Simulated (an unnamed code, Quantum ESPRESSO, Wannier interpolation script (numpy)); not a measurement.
# 1T CoS2 monolayer: spin Hall conductivity from Wannier functions, part 2 of 2

Aim: the intrinsic spin Hall conductivity of 1T CoS2 monolayer and its change with filling.

unnamed code; PBE with U = 3.5 eV on Co, plane waves, spinors with spin–orbit coupling; Wannier interpolation.

So far. Step 5 (Topological invariants): With an odd number of electrons, Kramers partners tie the last filled band to the next, so the system conducts and no index is defined. Step 6 (The Wannier set): The run wrote the overlaps, projections and energies for the next step.

## 7. Interpolation on dense meshes

Level of this step: Wannier interpolation of PBE+U plane-wave DFT on spinors with spin-orbit coupling, norm-conserving fully relativistic potentials; rigid bands, intrinsic parts; majority spin along the axis (Wannier interpolation script (numpy)).

The spin Berry curvature peaks sharply where spin–orbit coupling splits states near the Fermi energy, so the sum is repeated on finer meshes, and a temperature smooths the occupation step.

A script picks the subspace from the projections, lowers the spread by a short descent, and takes spin and orbital operators from the orthonormalised projections. Pairs of states closer than 0.02 eV are damped in the spin and orbital sums (the key broadening serves the optics alone). Meshes are rounded to multiples of the Wannier mesh, and the results are averaged over the point group, which imposes its zeros and equalities. The tops of the windows are set anew from the energies on the Wannier mesh. The cell holds 15.7 Å along the normal, vacuum included. Logs give S/cm of that cell; tables and results give the sheet's conductance, and components with a current or field along the normal have no meaning. The axis is that of the majority spin, which the programs print as a positive magnetization.

berry.in reads:

```
seed = w
model = projections
fermi_energy = -0.99048
temperature = 100
threads = 4
electrons = 21
meshes = 60 60 1  125 125 1  190 190 1
reduce_mesh = true
outer_window = -15.46 11.41
frozen_window = -15.46 2.01
subspace_iterations = 15
spread_steps = 150
start = atomic
broadening = 0.1
bands_file = bands.tsv
path = 0 0 0  0.5 0 0  0.33333333 0.33333333 0  0 0 0
check_window = 1.5
```

Command:

```
python berry.py berry.in
```

Numbers of over 12 decimals in the logs are rounded to 6 here.

The program printed:

```text
Wannier interpolation of Berry-phase quantities

 bands 56, functions 28, k-points 25 (5 5 1), neighbours 8
 states in the outer window: 44 to 46; frozen: 22 to 26
 subspace: Omega_I = 27.6431 A^2 after 15 iterations; least singular value of the projections 2.06e-01; spread descent 150 steps; share on the trial orbitals 0.9759
 total spread 33.6860 A^2
   n      centre (A)                     spread (A^2)
   1   -0.0018   -0.0003    7.8350     4.4543
   2    0.0000    0.0000    7.8349     4.4563
   3    0.0006   -0.0001    7.8353     0.5824
   4    0.0000    0.0000    7.8351     0.5821
   5   -0.0002    0.0000    7.8349     0.5919
   6    0.0000    0.0000    7.8350     0.5925
[...]
sums are averaged over 24 operations of the point group (12 with time reversal)
 Fermi level of the model for 21 electrons at 100 K: -0.9677 eV (+23 meV from the typed one)

 bands on the path within 1.5 eV of the Fermi level: miss against the run's own, r.m.s. 13.5 meV, largest 52 meV (606 levels)
 model ready after 4 s

 anomalous Hall conductivity at the Fermi level (S/cm)
   mesh            T = 0: yz          zx          xy    |  T: yz          zx          xy       seconds   points summed
   60   60    1          0.0         0.0         0.0  |         0.0         0.0         0.0       1.4      3600
  125  125    1          0.0         0.0         0.0  |         0.0         0.0         0.0       0.7      1625
  190  190    1          0.0         0.0         0.0  |         0.0         0.0         0.0       1.3      3500
 mesh 60 60 1: spin Hall z:xy x:yz y:zx     -11.4       3.1       3.0; orbital     348.0     -35.6     326.0; Nernst   0.000   0.000   0.000
 mesh 125 125 1: spin Hall z:xy x:yz y:zx     -12.6       3.5       3.1; orbital     345.7     -34.4     326.4; Nernst   0.000   0.000   0.000
 mesh 190 190 1: spin Hall z:xy x:yz y:zx     -12.6       3.5       3.1; orbital     345.7     -34.5     326.5; Nernst   0.000   0.000   0.000
 largest part removed by the averaging on the shifted mesh 60 60 1 (noise of model and mesh): ahc 1, shc 4, ohc 12

 at the Fermi level, T = 100 K: states below 21.000, density of states 1.874 /eV a cell
[...]
plasma energies xx yy zz (eV):    2.121    2.121    0.000
[...]
spin Hall conductivity ((hbar/e) S/cm); rows current, columns field
   x         6.1        0.0        0.0
             0.0       -6.1        3.5
             0.0       -3.1        0.0
   y         0.0       -6.1       -3.5
            -6.1        0.0        0.0
             3.1        0.0        0.0
   z         0.0      -12.6        0.0
            12.6        0.0        0.0
             0.0        0.0        0.0
 orbital (atom-centred) Hall conductivity ((hbar/e) S/cm); rows current, columns field
   x       114.6        0.0        0.0
             0.0     -114.6      -34.5
             0.0     -326.5        0.0
   y         0.0     -114.6       34.5
          -114.6        0.0        0.0
           326.5        0.0        0.0
   z         0.0      345.7        0.0
          -345.7        0.0        0.0
             0.0        0.0        0.0
[...]
done after 7 s
```

The job ended after 7.5 s (4 threads of Arm Neoverse V1, shared host; peak memory 0.13 GiB).

Counting electrons on the dense mesh moves the Fermi energy by +23 meV from the typed one; the mesh and smearing of the self-consistent run and the miss of the model all enter. All sums of the script use the moved value.

The model follows the run's bands within 1.5 eV of the Fermi energy to 14 meV r.m.s. and 52 meV at worst, inside the 50 and 400 meV that were set as limits.

Wannier model against the run's bands. The electronic bands at the labelled points (eV, zero at the Fermi level of the self-consistent run; # counts the bands kept):

```tsv
point	#15	#16	#17	#18	#19	#20	#21	#22
Γ	1.00	1.00	1.09	1.09	3.24	3.24	3.25	3.25
0.47 of the way	-0.20	-0.19	0.49	0.49	1.92	1.92	2.92	2.92
M	-1.10	-1.10	-0.89	-0.88	2.64	2.69	2.79	2.79
0.47 of the way	-0.89	-0.89	-0.62	-0.62	2.07	2.07	2.58	2.59
K	-0.65	-0.65	-0.58	-0.58	2.11	2.11	2.11	2.12
0.47 of the way	-0.44	-0.44	0.08	0.08	1.87	1.88	2.54	2.55
Γ	1.00	1.00	1.09	1.09	3.24	3.24	3.25	3.25
```

The same for DFT:

```tsv
point	#15	#16	#17	#18	#19	#20	#21	#22
Γ	1.00	1.00	1.09	1.09	3.24	3.24	3.25	3.25
M	-1.07	-1.07	-0.88	-0.88	2.76	2.76	2.83	2.83
K	-0.66	-0.66	-0.59	-0.59	2.04	2.04	2.05	2.05
Γ	1.00	1.00	1.09	1.09	3.24	3.24	3.25	3.25
```

On the meshes from coarse to fine the spin Hall component z:xy at 100 K reads -0.046, -0.051 and -0.051 (hbar/e) e²/h. The value is small.

T = 100 K, mesh [190, 190, 1]. The spin Hall conductivity, z:xy by shift of the Fermi energy, zero at the neutral filling:

```tsv
shift of the Fermi energy (eV)	spin Hall conductivity, z:xy ((hbar/e) e²/h)
-1.50	-0.25
-1.40	-1.72
-1.30	-0.966
-1.20	-1.19
-1.10	1.14
-1.00	-0.38
-0.90	-0.973
-0.80	-0.804
-0.65	0.142
-0.55	-0.246
-0.45	-0.212
-0.35	-0.171
-0.25	-0.125
-0.15	-0.091
-0.05	-0.061
0.00	-0.051
0.05	-0.042
0.15	-0.031
0.25	-0.021
0.35	0.004
0.45	0.039
0.55	0.073
0.65	0.12
0.80	0.25
0.90	0.475
1.00	0.649
1.10	-0.013
1.20	-0.013
1.30	-0.013
1.40	-0.013
1.50	-0.013
```

## 8. A changed input

This run tests a mistake that is easy to make.

berry.in reads:

```
seed = w
model = projections
fermi_energy = -0.99048
temperature = 100
threads = 4
electrons = 21
meshes = 60 60 1  125 125 1
reduce_mesh = true
subspace_iterations = 15
spread_steps = 150
start = atomic
broadening = 0.1
outer_window = -15.46 0.01
frozen_window = -15.46 -0.99
bands_file = bands.tsv
path = 0 0 0  0.5 0 0  0.33333333 0.33333333 0  0 0 0
check_window = 1.5
```

Command:

```
python berry.py berry.in
```

The program printed:

```text
Wannier interpolation of Berry-phase quantities

 bands 56, functions 28, k-points 25 (5 5 1), neighbours 8
 states in the outer window: 18 to 22; frozen: 18 to 22
 Error: fewer states in the outer window than functions at some k-point
```

The job ended after 0.51 s (4 threads; peak memory 0.12 GiB).

The run ended with an error.

The program's message: “Error: fewer states in the outer window than functions at some k-point”

The change that led to it: outer_window = "-15.46 0.01" and frozen_window = "-15.46 -0.99".

The subspace is picked from the outer window, which must hold at least as many states as functions at every k-point. Its top has to go up.

## 9. A variant

This run tests a mistake that is easy to make.

input.yaml reads:

```yaml
crystal:
  lattice:
    - [3.1635873718, 0.0, 0.0]
    - [-1.5817936859, 2.7397470311, 0.0]
    - [0.0, 0.0, 15.67]
  atoms:
    - { symbol: Co, position: [0.0, 0.0, 0.5], spin: 3.0, spin_axis: [0.0, 0.0, 1.0] }
    - { symbol: S, position: [0.3333333333, 0.6666666667, 0.5839653775] }
    - { symbol: S, position: [0.6666666667, 0.3333333333, 0.4160346225] }
kpoints:
  mp_grid: { grid: [8, 8, 1] }
scf:
  occupations: { method: fermi_dirac, width: 0.05 }
  n_extra_bands: 9
  max_iter: 120
  lower_state_search: "off"
hamiltonian:
  xc: pbe
  pseudopotentials: { kind: nc_fr }
  hubbard: { sites: [{ species: Co, l: d, u_eff: 3.5 }] }
magnetization:
  noncollinear: true
  spin_orbit: true
basis:
  ecutwfc: 1040.0
checkpoint:
  read: ck
  post_process_only: true
output:
  wannier:
    kmesh: [2, 2, 1]
    projections:
      - { species: Co, l: s, shell: 4 }
      - { species: Co, l: d, shell: 3 }
      - { species: S, l: s, shell: 3 }
      - { species: S, l: p, shell: 3 }
    seedname: w
    disentanglement:
      window: [-15.46, 11.75]
      frozen_window: [-15.46, 2.01]
      conv_tol: 1.0e-07
      mix: 1.0
    minimise: true
    stability_check: false
    conv_tol: 1.0e-05
    max_iter: 1500
    write_tb: true
```

Command:

```
dft run input.yaml --threads 4 --pin off --max-ram 10240MiB --backend cpu --events-out ev --progress --plain --runs-dir out
```

The program printed:

```text
[...]
Crystal: 3 atoms, lattice volume = 135.819 Å³
Basis set: ecut = 1040 eV, 10325 PW (Γ)
Bands: 38, of which v1, the nominal top of the filled ones, is band 29 counted from 1 (28 counted from 0)
Symmetry: 6 space group operations + 6 with time reversal
[...]
k-points: 10 of 64 (time reversal used)
Projection manifold: j_resolved (fully-relativistic pseudo-atomic orbitals)
[...]
SCF 1: post-processed at a frozen density
[...]
post-processed at a frozen density (a non-self-consistent diagonalisation pass)
[...]
Magnetization: |M| = 0.0000 μB,  M = (-0.0000, +0.0000, -0.0000) μB
Absolute magnetization: 0.0000 μB (∫|m|)
  site 0: m = (-0.0000, +0.0000, -0.0000) μB, |m| = 0.0000 μB  (R = 0.93 Å)
  site 1: m = (-0.0000, -0.0000, -0.0000) μB, |m| = 0.0000 μB  (R = 0.93 Å)
  site 2: m = (+0.0000, +0.0000, -0.0000) μB, |m| = 0.0000 μB  (R = 0.93 Å)
Free energy (F): -4762.576492 eV
[...]
Internal energy: -4762.558518 eV  (E = F + TS)
E sigma→0 (E₀):  -4762.567505 eV
Entropy (-TS):   -0.017974 eV (-5.991 meV/atom)
Fermi energy:    -0.990481 eV
[...]
--- Hubbard shell moments (per corrected site; Tr N, ν in electrons; μ in μ_B) ---
[...]
--- Band table (eV; the first three rows and the last of 10) ---
  k-point 0: bands = [... 25 lower, -1.9426, 0.0131, 0.0131, 0.0992, 0.0992, 2.2524, 2.2524, 2.2606, ... 5 higher]
  k-point 1: bands = [... 25 lower, -1.5796, -0.5689, -0.5689, -0.0734, -0.0734, 1.4719, 1.4719, 2.0795, ... 5 higher]
  k-point 2: bands = [... 25 lower, -1.5840, -1.2565, -1.2565, -0.5826, -0.5826, 0.9462, 0.9462, 1.8891, ... 5 higher]
  k-point 9: bands = [... 25 lower, -2.3901, -1.7106, -1.7106, -1.5530, -1.5530, 0.8470, 0.8470, 1.3738, ... 5 higher]
Wannier search: line search 1 of at most 1500: gauge-dependent spread (as the search counts it) 9.5490889 Å², largest recent change 1.8e0 Å² against conv_tol 1.0e-5 Å², 0 stops escaped
[...]
WARN: <dir> 180 periodic images of 164 elements of H(R) lie 4.88e-4 to 1.95e-3 Å beyond their element's nearest image, near the 9.77e-4 Å window within which an element is shared among its images; whether they share it moves the interpolated H(k) by 4.5e-1 eV (Frobenius norm, root mean square over the Brillouin zone); at the model's own mesh points H(k) does not change
```

The job ended after 30 s (4 threads; peak memory 1.4 GiB).

The run finished. A setting was moved off its sound value on purpose, so it serves as a test and not as the result.

The fault put into the input: a mesh of two points an axis.

Two points an axis resolve hoppings to the nearest cells alone, so the interpolation fails between the points. The mesh has to be finer.

## 10. What came out

| Quantity | Value |
| --- | --- |
| state | non-magnetic |
| spin Hall conductivity z:xy (spin:current,field) at 100 K | -0.051 (hbar/e) e²/h |
| Wannier functions | 28, miss along the path 14 meV r.m.s. near the Fermi energy |

**Reading.** The spin Hall conductivity z:xy is -0.051 (hbar/e) e²/h. Within ±1.0 eV this spin Hall component is largest in size, about -0.97, with the Fermi energy shifted by -0.90 eV, and it changes sign in that range; away from zero shift the mesh wasn't checked. Only the intrinsic part is computed; wherever there are carriers, scattering adds side-jump and skew parts of either sign. The typed moments were lost or fell under 0.15 μB, so the values are those of a state taken as non-magnetic.

[Logs and program files are shortened in this print: banners, set-up blocks, solver, clock and traceback lines can be left out without a mark of their own.]

[Logs are printed without paths, hosts, clocks, repeated set-up lines and the standing remarks that a program may print on its own settings, such as how far it seeks lower states.]

[Hosts, paths, dates, database ids (printed as entryN), source tags and the programs' standing remarks are cut or masked in the printed files.]

[Where a cell is said to come from a database of computed structures, the database is the Materials Project.]

[Lattice constants of own cells that a recipe calls measured were typed without a cited source.]

[This study's Quantum ESPRESSO runs used version 7.5.]
